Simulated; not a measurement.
# A defect in a wire: Au wire along [110], 2 atoms a period, divacancy of Au and Au

Wanted: the relaxed defect and the transmission past it, beside the channels of the perfect wire.

Calculated with an electronic-structure code; DFT PBE, plane waves, PAW; relaxation of a wire's period, in the first sound run; inputs show where later runs differ.

### Step 1. The starting structure

The cell holds 2 atoms: 2 Au. Its edges and angles: a = 8.880 Å, b = 8.271 Å, c = 2.942 Å, α = 90.0°, β = 90.0°, γ = 90.0°. Vacuum lies along a and b. The structure's axis is c.

### Step 2. Relaxation of atoms and period

Band widths follow the bond lengths, so the wire is relaxed first. The atoms and the third cell vector are free; the box across stays fixed as vacuum. A Fermi-Dirac smearing is set since the result may be a metal. The pressure printed is a third of the stress's trace over the whole box, vacuum included; only the stress along the axis is relaxed.

input.yaml reads:

```yaml
crystal:
  lattice:
    - [8.88, 0.0, 0.0]
    - [0.0, 8.271, 0.0]
    - [0.0, 0.0, 2.9415642097]
  atoms:
    - { symbol: Au, position: [0.382882883, 0.41107484, 0.0] }
    - { symbol: Au, position: [0.617117117, 0.588898816, 0.5] }
kpoints:
  mp_grid: { grid: [1, 1, 28] }
scf:
  occupations: { method: fermi_dirac, width: 0.05 }
hamiltonian:
  xc: pbe
relax:
  cell: { fix: [a, b, alpha, beta, gamma] }
  max_steps: 60
```

The run is started by

```bash
$ dft run input.yaml --threads 8 --pin off --max-ram 16384MiB --backend cpu --events-out ev --progress --plain --runs-dir out
```

Numbers of over 12 decimals in the logs are rounded to 6 here.

Output:

```text
Engine: dft, aarch64-unknown-linux-gnu
Pseudopotentials: kind: paw
Pseudopotential: Au, paw, valence charge 19, recommended cutoff 420 eV (normal), Au.paw
Functional definition: PBE
  parameter kappa = 0.804
  parameter beta = 0.066725
  exchange = pbe_x(kappa = kappa, mu = beta*pi^2/3)
  correlation = pbe_c(beta = beta)
Crystal: 2 atoms, lattice volume = 216.048 Å³
Basis set: ecut = 420 eV, 4191 PW (Γ), exchange–correlation on 120×120×40 points (8 copies of the dense FFT grid, shifted against one another)
Bands: 23, of which v1, the nominal top of the filled ones, is band 19 counted from 1 (18 counted from 0)
Symmetry: 4 space group operations
Space group: P21/m (ITA 11), of the structure as read, at distance tolerance 6.0e-5 Å
k-points: 15 of 28
Non-local potential: Au, projectors of the file, l = 0: 3, l = 1: 2, l = 2: 2, l = 3: 1
PAW form: soft (Blöchl's): semilocal exchange-correlation on the pseudo side does not see the compensation charge
PAW one-centre angular grid: Au, 590 points (default); XC on 64 Gauss nodes
Initial density: superposition of atomic densities (neutral atoms: chi_scale 0, normalization atom), corrected by the library's trained network
Initial wavefunctions: pseudopotential atomic-orbital guess
Functional: x = pbe(κ = 0.804, μ = 0.219515), c = pbe(β = 0.066725)
SCF iter   1: F=—  HF=-26296.321066 eV  |F-HF|=—  |Δ(HF+E_count)|=         —  Δρ=1.56e-3  dr2=1.03e-2  ethr=1.77e-3  ⟨swp⟩=5.7  Hψ=1628  notcnv=0
preconditioner: auto → LDOS  [insulator: Δε(μ)=0.154 eV  Ē_g=6.158 eV  σ=0.050 eV  W_gap=0.65  n_scr=20 (ndim 8)  ℏωp=11.8 eV  f_vac=0.680  D(μ)=1.05/eV (n_scr^D=4)  ε∞_Penn≈4.7  β→1.0]
SCF iter   2: F=—  HF=-26296.323003 eV  |F-HF|=—  |Δ(HF+E_count)|=   1.94e-3  Δρ=1.62e-3  dr2=1.22e-2  ethr=2.70e-5  ⟨swp⟩=3.3  Hψ=836  notcnv=0  defer=2
SCF iter   3: F=—  HF=-26296.320491 eV  |F-HF|=—  |Δ(HF+E_count)|=   2.51e-3  Δρ=4.37e-4  dr2=1.10e-3  ethr=2.70e-5  ⟨swp⟩=2.0  Hψ=566  notcnv=0  defer=2
SCF iter   4: F=—  HF=-26296.320234 eV  |F-HF|=—  |Δ(HF+E_count)|=   2.57e-4  Δρ=1.16e-4  dr2=4.65e-5  ethr=2.90e-6  ⟨swp⟩=2.0  Hψ=509  notcnv=0  defer=2
SCF iter   5: F=—  HF=-26296.320184 eV  |F-HF|=—  |Δ(HF+E_count)|=   5.02e-5  Δρ=4.57e-5  dr2=6.36e-6  ethr=1.22e-7  ⟨swp⟩=2.2  Hψ=547  notcnv=0  defer=2
SCF iter   6: F=—  HF=-26296.320183 eV  |F-HF|=—  |Δ(HF+E_count)|=   9.48e-7  Δρ=1.07e-5  dr2=2.58e-7  ethr=1.67e-8  ⟨swp⟩=2.3  Hψ=521  notcnv=0  defer=2
SCF iter   7: F=-26296.320183 eV  HF=-26296.320183 eV  |F-HF|=1.39e-8  |Δ(HF+E_count)|=   1.53e-7  Δρ=1.89e-6  dr2=8.23e-9  ethr=2.63e-10  ⟨swp⟩=5.0  Hψ=1235  notcnv=0
SCF 1 converged in 7 iterations: F = -26296.320183 eV  dr2 = 8.23e-9
  greatest PAW one-centre occupation: 1.000 electrons in one spin orbital (limit 2), on the Au atom at site 1 (counted from 0), in its partial waves of l = 0
relax step   1: F+E_penalty+E_count = -26296.32018309 eV  Δ(F+E_penalty+E_count) = +0.000e0 eV  max|allowed force component| = 7.949e-1 eV/Å  Δτ_max = 0.0000 Å  P = -2.120 GPa  Ω = 216.048 Å³  fix = [a, b, alpha, beta, gamma]  reactions: a -1.215, b -0.638 GPa; gamma +0.872 GPa/rad  (7 SCF iters, dr2 threshold 1.00e-7 eV, accepted)
Crystal: 2 atoms, lattice volume = 205.481 Å³
Basis set: ecut = 420 eV, 4047 PW (Γ), exchange–correlation on 120×120×40 points (8 copies of the dense FFT grid, shifted against one another)
Initial density: handed on by an earlier stage of this run
Initial wavefunctions: those handed on with the density
iter 1 solved again at ethr=1.11e-4 eV; its pass at ethr=3.10e-3 eV (dr2=4.21e-2 eV) is discarded
SCF iter   1: F=—  HF=-26296.677785 eV  |F-HF|=—  |Δ(HF+E_count)|=         —  Δρ=5.09e-3  dr2=4.27e-2  ethr=1.11e-4  ⟨swp⟩=1.2  Hψ=2018  notcnv=0
preconditioner: auto → LDOS  [insulator: Δε(μ)=0.126 eV  Ē_g=6.642 eV  σ=0.050 eV  W_gap=0.56  n_scr=20 (ndim 8)  ℏωp=12.2 eV  f_vac=0.690  D(μ)=1.16/eV (n_scr^D=4)  ε∞_Penn≈4.3  β→1.0]
SCF iter   2: F=—  HF=-26296.676902 eV  |F-HF|=—  |Δ(HF+E_count)|=   8.83e-4  Δρ=4.10e-3  dr2=3.55e-2  ethr=1.11e-4  ⟨swp⟩=2.5  Hψ=647  notcnv=0
SCF iter   3: F=—  HF=-26296.668293 eV  |F-HF|=—  |Δ(HF+E_count)|=   8.61e-3  Δρ=6.29e-4  dr2=9.15e-4  ethr=9.34e-5  ⟨swp⟩=2.0  Hψ=598  notcnv=0
SCF iter   4: F=—  HF=-26296.668122 eV  |F-HF|=—  |Δ(HF+E_count)|=   1.71e-4  Δρ=1.31e-4  dr2=3.26e-5  ethr=2.41e-6  ⟨swp⟩=2.1  Hψ=547  notcnv=0
SCF iter   5: F=—  HF=-26296.668148 eV  |F-HF|=—  |Δ(HF+E_count)|=   2.62e-5  Δρ=5.23e-5  dr2=1.22e-5  ethr=8.57e-8  ⟨swp⟩=2.3  Hψ=554  notcnv=0
SCF iter   6: F=—  HF=-26296.668147 eV  |F-HF|=—  |Δ(HF+E_count)|=   8.02e-7  Δρ=1.53e-5  dr2=5.43e-7  ethr=3.22e-8  ⟨swp⟩=2.0  Hψ=510  notcnv=0
SCF iter   7: F=-26296.668148 eV  HF=-26296.668148 eV  |F-HF|=1.20e-8  |Δ(HF+E_count)|=   1.67e-7  Δρ=3.23e-6  dr2=2.52e-8  ethr=5.26e-10  ⟨swp⟩=5.0  Hψ=1275  notcnv=0
SCF 2 converged in 7 iterations: F = -26296.668148 eV  dr2 = 2.52e-8
relax step   2: F+E_penalty+E_count = -26296.66814763 eV  Δ(F+E_penalty+E_count) = -3.480e-1 eV  max|allowed force component| = 3.159e-1 eV/Å  Δτ_max = 0.1246 Å  P = -0.517 GPa  Ω = 205.481 Å³  energy of the carried Pulay correction = +5.755e-4 eV  fix = [a, b, alpha, beta, gamma]  reactions: a +0.476, b +0.212 GPa; gamma -0.320 GPa/rad  (7 SCF iters, dr2 threshold 2.00e-7 eV, accepted)
Crystal: 2 atoms, lattice volume = 194.944 Å³
Basis set: ecut = 420 eV, 3839 PW (Γ), exchange–correlation on 120×120×40 points (8 copies of the dense FFT grid, shifted against one another)
iter 1 solved again at ethr=2.31e-5 eV; its pass at ethr=3.10e-3 eV (dr2=8.76e-3 eV) is discarded
SCF iter   1: F=—  HF=-26296.778785 eV  |F-HF|=—  |Δ(HF+E_count)|=         —  Δρ=2.62e-3  dr2=8.47e-3  ethr=2.31e-5  ⟨swp⟩=2.7  Hψ=2252  notcnv=0
preconditioner: auto → Resta (q_TF=auto, 2.077 Å⁻¹)  ε∞=4.2  [insulator: Δε(μ)=0.220 eV  Ē_g=6.967 eV  σ=0.050 eV  W_gap=0.80  n_scr=24 (ndim 8)  ℏωp=12.5 eV  f_vac=0.685  D(μ)=0.52/eV (n_scr^D=0)  ε∞_Penn≈4.2  vacuum switching on, ρ_ref=3.5e-3 e/Å³]
SCF iter   2: F=—  HF=-26296.777232 eV  |F-HF|=—  |Δ(HF+E_count)|=   1.55e-3  Δρ=1.20e-3  dr2=9.80e-4  ethr=2.23e-5  ⟨swp⟩=2.3  Hψ=533  notcnv=0
SCF iter   3: F=—  HF=-26296.777202 eV  |F-HF|=—  |Δ(HF+E_count)|=   3.04e-5  Δρ=3.99e-4  dr2=1.48e-4  ethr=2.58e-6  ⟨swp⟩=1.7  Hψ=550  notcnv=0
SCF iter   4: F=—  HF=-26296.777235 eV  |F-HF|=—  |Δ(HF+E_count)|=   3.31e-5  Δρ=4.87e-5  dr2=3.97e-6  ethr=3.90e-7  ⟨swp⟩=2.5  Hψ=538  notcnv=0
SCF iter   5: F=-26296.777233 eV  HF=-26296.777233 eV  |F-HF|=3.55e-8  |Δ(HF+E_count)|=   1.64e-6  Δρ=8.06e-6  dr2=1.00e-7  ethr=5.26e-10  ⟨swp⟩=4.0  Hψ=1554  notcnv=0
SCF 3 converged in 5 iterations: F = -26296.777233 eV  dr2 = 1.00e-7
relax step   3: F+E_penalty+E_count = -26296.77723293 eV  Δ(F+E_penalty+E_count) = -1.091e-1 eV  max|allowed force component| = 6.693e-2 eV/Å  Δτ_max = 0.0467 Å  P = +0.095 GPa  Ω = 194.944 Å³  energy of the carried Pulay correction = +1.179e-3 eV  fix = [a, b, alpha, beta, gamma]  reactions: a +0.126, b +0.036 GPa; gamma -0.068 GPa/rad  (5 SCF iters, dr2 threshold 2.00e-7 eV, accepted)
[...]
relax step   4: F+E_penalty+E_count = -26296.77758259 eV  Δ(F+E_penalty+E_count) = -3.497e-4 eV  max|allowed force component| = 3.531e-2 eV/Å  Δτ_max = 0.0088 Å  P = -0.063 GPa  Ω = 195.315 Å³  energy of the carried Pulay correction = +1.157e-3 eV  fix = [a, b, alpha, beta, gamma]  reactions: a -0.039, b -0.047 GPa; gamma +0.049 GPa/rad  (5 SCF iters, dr2 threshold 2.00e-7 eV, accepted)
[...]
relax step   5: F+E_penalty+E_count = -26296.77783938 eV  Δ(F+E_penalty+E_count) = -2.568e-4 eV  max|allowed force component| = 2.647e-3 eV/Å  Δτ_max = 0.0193 Å  P = -0.002 GPa  Ω = 195.108 Å³  energy of the carried Pulay correction = +1.169e-3 eV  fix = [a, b, alpha, beta, gamma]  reactions: a +0.012, b -0.020 GPa; gamma +0.012 GPa/rad  (5 SCF iters, dr2 threshold 7.79e-8 eV, accepted)
[...]
relax step   6: F+E_penalty+E_count = -26296.77787593 eV  Δ(F+E_penalty+E_count) = -3.654e-5 eV  max|allowed force component| = 2.112e-3 eV/Å  Δτ_max = 0.0137 Å  P = +0.002 GPa  Ω = 195.110 Å³  energy of the carried Pulay correction = +1.169e-3 eV  fix = [a, b, alpha, beta, gamma]  reactions: a +0.017, b -0.017 GPa; gamma +0.008 GPa/rad  (8 SCF iters, accepted)
[...]
relax step   7: F+E_penalty+E_count = -26296.77791067 eV  Δ(F+E_penalty+E_count) = -3.474e-5 eV  max|allowed force component| = 1.279e-2 eV/Å  Δτ_max = 0.0530 Å  P = -0.012 GPa  Ω = 195.089 Å³  energy of the carried Pulay correction = +1.171e-3 eV  fix = [a, b, alpha, beta, gamma]  reactions: a -0.008, b -0.030 GPa; gamma +0.026 GPa/rad  (9 SCF iters, accepted)
[...]
relax step   8: F+E_penalty+E_count = -26296.77792578 eV  Δ(F+E_penalty+E_count) = -1.511e-5 eV  max|allowed force component| = 7.250e-4 eV/Å  Δτ_max = 0.0181 Å  P = -0.003 GPa  Ω = 195.139 Å³  energy of the carried Pulay correction = +1.168e-3 eV  fix = [a, b, alpha, beta, gamma]  reactions: a +0.014, b -0.016 GPa; gamma +0.009 GPa/rad  (6 SCF iters, dr2 threshold 1.02e-8 eV, accepted)
Basis set: ecut = 420 eV, 3847 PW (Γ), exchange–correlation on 120×120×36 points (8 copies of the dense FFT grid, shifted against one another)
Initial wavefunctions: pseudopotential atomic-orbital guess (no wavefunctions were taken with the density)
iter 1 solved again at ethr=4.20e-7 eV; its pass at ethr=3.10e-3 eV (dr2=1.59e-4 eV) is discarded
SCF iter   1: F=—  HF=-26296.776530 eV  |F-HF|=—  |Δ(HF+E_count)|=         —  Δρ=1.38e-4  dr2=5.55e-6  ethr=4.20e-7  ⟨swp⟩=3.3  Hψ=2539  notcnv=0
SCF iter   2: F=—  HF=-26296.776518 eV  |F-HF|=—  |Δ(HF+E_count)|=   1.28e-5  Δρ=6.82e-5  dr2=1.25e-6  ethr=1.46e-8  ⟨swp⟩=2.5  Hψ=588  notcnv=0
SCF iter   3: F=—  HF=-26296.776517 eV  |F-HF|=—  |Δ(HF+E_count)|=   5.92e-7  Δρ=9.64e-6  dr2=8.28e-8  ethr=3.28e-9  ⟨swp⟩=2.1  Hψ=570  notcnv=0
SCF iter   4: F=—  HF=-26296.776517 eV  |F-HF|=—  |Δ(HF+E_count)|=   3.13e-8  Δρ=2.63e-6  dr2=3.31e-9  ethr=2.18e-10  ⟨swp⟩=2.4  Hψ=623  notcnv=0
SCF iter   5: F=—  HF=-26296.776517 eV  |F-HF|=—  |Δ(HF+E_count)|=   5.58e-9  Δρ=1.87e-7  dr2=7.96e-11  ethr=8.71e-12  ⟨swp⟩=2.0  Hψ=518  notcnv=0
SCF iter   6: F=-26296.776517 eV  HF=-26296.776517 eV  |F-HF|=3.64e-12  |Δ(HF+E_count)|=  3.64e-12  Δρ=5.52e-8  dr2=8.00e-12  ethr=1.00e-12  ⟨swp⟩=6.7  Hψ=1704  notcnv=0
SCF 9 converged in 6 iterations: F = -26296.776517 eV  dr2 = 8.00e-12
relax step   9: F+E_penalty+E_count = -26296.77651707 eV  Δ(F+E_penalty+E_count) = +1.409e-3 eV  max|allowed force component| = 1.007e-3 eV/Å  Δτ_max = 0.0000 Å  P = -0.002 GPa  Ω = 195.139 Å³  fix = [a, b, alpha, beta, gamma]  reactions: a +0.015, b -0.016 GPa; gamma +0.007 GPa/rad  stress off target by 5.16e-3 GPa on what of the cell is left free  SCF on the basis re-selected at this cell (its energy is not comparable with the rows above)  (6 SCF iters)
basis re-selected at this cell: Δ(F+E_penalty+E_count) = +1.409e-3 eV, ΔP = +0.001 GPa vs the last step (what re-selecting the basis moved, of the pressure what is left beyond the Pulay correction that the steps carried, after the strain that the cell walked since its last selection, with what the two solves' SCF thresholds leave and, on support functions, any second-order correction that the steps lacked; it is no measure of the basis error at this ecutwfc). The dense FFT grid was sized anew with the basis: this SCF ran on 60×60×18 points, the steps before it on 60×60×20, so part of this shift can come from that change (see relax.cell in the input reference). [rest of the remark cut]
SCF converged after 6 iterations
Free energy (F): -26296.776517 eV
Harris-Foulkes:  -26296.776517 eV  (|F-HF|=3.64e-12)
Internal energy: -26296.771559 eV  (E = F + TS)
E sigma→0 (E₀):  -26296.774038 eV
Entropy (-TS):   -0.004958 eV (-2.479 meV/atom)
Fermi energy:    -1.132502 eV
--- Per-component energies (eV) ---
  E_band       = -1181.216633
  E_kinetic    = 1210.603161
  E_local      = -12915.749236  (includes V_loc(G=0)·N_el)
  E_nonlocal   = 149.206489
  E_hartree    = 5823.630311
  E_xc         = -453.274417
  E_vxc        = -546.286075  (∫ρ·V_xc dr)
  E_paw        = -19414.925628  (= ΣΔE_a)
  E_vpaw       = -726.254672  (= ΣTr[D̂ρ^β])
  E_aug_tail   = 0.002833  (compensation charges beyond the density's cutoff)
  E_ewald      = -696.265071
  E_smearing   = -0.004958  (= −TS)
  E_closure    = -0.000000  (closes the sum)
  Σ components = -26296.776517   (vs F -26296.776517, Δ=0.00e0)
--- Forces (eV/Å), atoms counted from 1 ---
  atom   1  Au    -0.00073224    -0.00100708    -0.00000000
  atom   2  Au     0.00073224     0.00100708     0.00000000
  max |Σ_I F_I| component: 2.17e-19 eV/Å
--- Stress (GPa, compression-positive) ---
        0.014872      -0.007073      -0.000000
       -0.007073      -0.015728      -0.000000
       -0.000000      -0.000000      -0.005160
  P = ⅓ Tr σ = -0.0020 GPa (-0.020 kbar)
--- Relaxed structure (8 steps of the walk, 8 accepted, 1 SCFs on fresh bases) ---
  F+E_penalty+E_count = -26296.77651707 eV   max|allowed force component| = 1.007e-3 eV/Å   (the final SCF, on the basis selected at the relaxed cell)
  cell:  # Å, volume = 195.1392 Å³
    - [8.88, 0, 0]
    - [0, 8.271, 0]
    - [0, 0, 2.656889]
  atoms:
    - { symbol: Au, position: [0.394451, 0.409100, 0] }
    - { symbol: Au, position: [0.605549, 0.590874, 0.500000] }
```

The job ended after 4.2 s (8 threads of Arm Neoverse V2, shared host; peak memory 0.55 GiB; 29 s of CPU time).

Relaxation path:

```tsv
step	energy less that of the first step (eV)	largest force component (eV/Å)	pressure (GPa)	volume (Å³)
1	0.0000	0.7949	-2.12	216.05
2	-0.3480	0.3159	-0.52	205.48
3	-0.4571	0.0669	0.09	194.94
4	-0.4574	0.0353	-0.06	195.32
5	-0.4577	0.0026	0.00	195.11
6	-0.4577	0.0021	0.00	195.11
7	-0.4577	0.0128	-0.01	195.09
8	-0.4577	0.0007	0.00	195.14
9*	-0.4563	0.0010	0.00	195.14
```

Relaxation steps marked * repeat the geometry before them on a plane-wave basis chosen anew for their cell, so energy and pressure can jump there.

Forces are held to the 4 operations that the run works with; a distortion that breaks them can't arise in this run.

```tsv
cell as run	before	after	change
c (Å)	2.942	2.657	-9.7 %
```

The atoms that moved most (Å, along periodic axes as changes of fractional coordinates times the final cell, across vacuum about the mean position):

```tsv
atom	dx	dy	dz	length
Au1	0.103	-0.016	0.000	0.104
Au2	-0.103	0.016	0.000	0.104
```

The relaxed structure:

```xyz
2
Lattice="8.8800 0.0000 0.0000 0.0000 8.2710 0.0000 0.0000 0.0000 2.6569" Properties=species:S:1:pos:R:3
Au    3.5027    3.3837    0.0000
Au    5.3773    4.8871    1.3284
```

Numbers from this step:

```yaml
energy_at_zero_smearing: -26296.7740 eV
cell_length_along_the_wire: 2.657 Å
```

The cell's length comes to 2.657 Å with spin left out.

(Continued in part 2 of 4.)

[Logs are printed without paths, hosts, clocks, repeated set-up lines and the standing remarks that a program may print on its own settings, such as how far it seeks lower states.]

[Hosts, paths, dates, database ids (printed as entryN), source tags and the programs' standing remarks are cut or masked in the printed files.]
